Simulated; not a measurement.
## 1T-PtSe2 6 layers, AA: dipole of the cell against applied field, fitted and tested on a withheld row

System: 1T-PtSe2 6 layers, AA, 12 Se and 6 Pt in the cell. Cell as run: a = 3.760, b = 3.760, c = 44.867 Å, angles 90.0, 90.0, 120.0°, 18 atoms. From the study “6-layer 1T-PtSe2 (AA) in a perpendicular field”.

Method: plane-wave DFT, PBE-D3(BJ), built-in PAW; response to a field along the normal, atoms held. The program's warnings: xc potential rough in thin density. There is no gap over 0.03 eV, with or without the field. The main runs have no spin polarisation; a magnetic state could lie lower and would change these results. Spin-orbit coupling is left out, which matters for the bands of elements this heavy.

Results; the value marked ? is withheld:

| applied field (V/Å) | dipole of the cell (e·Å) |
| --- | --- |
| -0.1 | -0.1954 |
| 0 | 0.0000 |
| 0.1 | ? |
| 0.2 | 0.3909 |
| 0.3 | 0.5864 |

Q: Choose a law, fit it, and give the withheld dipole of the cell (applied field = 0.1 V/Å).

**Law.** In a weak field the induced dipole is proportional to the field, so the points should lie on a straight line whose intercept is the permanent dipole. In symbols, p = c0 + c1 F, with dipole of the cell in e·Å.

**Fit.** Least squares on 4 rows: the means are 0.1 for F and 0.195475 for the value; the sums about the means are Sxx = 0.1 and Sxy = 0.19545. So c1 = Sxy/Sxx = 1.9545 and c0 = 0.195475 − c1 × 0.1 = 2.5000e-5.

| applied field (V/Å) | computed | fit | computed − fit |
| --- | --- | --- | --- |
| -0.1 | -0.1954 | -0.19543 | 0.00003 |
| 0 | 0.0000 | 0.00003 | -0.00003 |
| 0.2 | 0.3909 | 0.39093 | -0.00002 |
| 0.3 | 0.5864 | 0.58637 | 0.00003 |

The slope, 1.95 e Å²/V, is the response of the cell; times 14.40 eV Å it is a polarisability volume α of 28.1 Å³. Over the cell's area of 12.24 Å², 4πα/A = 28.9 Å, which in a slab model is d (1 − 1/ε).

**Prediction.** At applied field = 0.1 V/Å the law predicts 0.19548 e·Å. The computed value is 0.1954 e·Å, 0.00008 below the prediction (under 0.1 % of it). The row lies between fitted rows, so this is an interpolation. The miss is 3 times the rms residual of the fit, 0.00003.

Wall times in the study that this comes from, which may hold more runs than are used here (PBE-D3(BJ), PtSe2, 18 atoms, k-mesh 12×12×1, cutoff 420 eV), all on 4 threads of Arm Neoverse N1, shared host:

| run | runs | wall time |
| --- | --- | --- |
| SCF, bands and DOS | 1 | 7 min |
| SCF and bands | 4 | 7.4 to 7.8 min each |

[Hosts, paths, dates, database ids (printed as entryN), source tags and the programs' standing remarks are cut or masked in the printed files.]

[Maps of the electrostatic potential energy from the program leave out the sawtooth potential of an applied field or a dipole correction, so their vacuum need not be flat; planar profiles and work functions include it.]
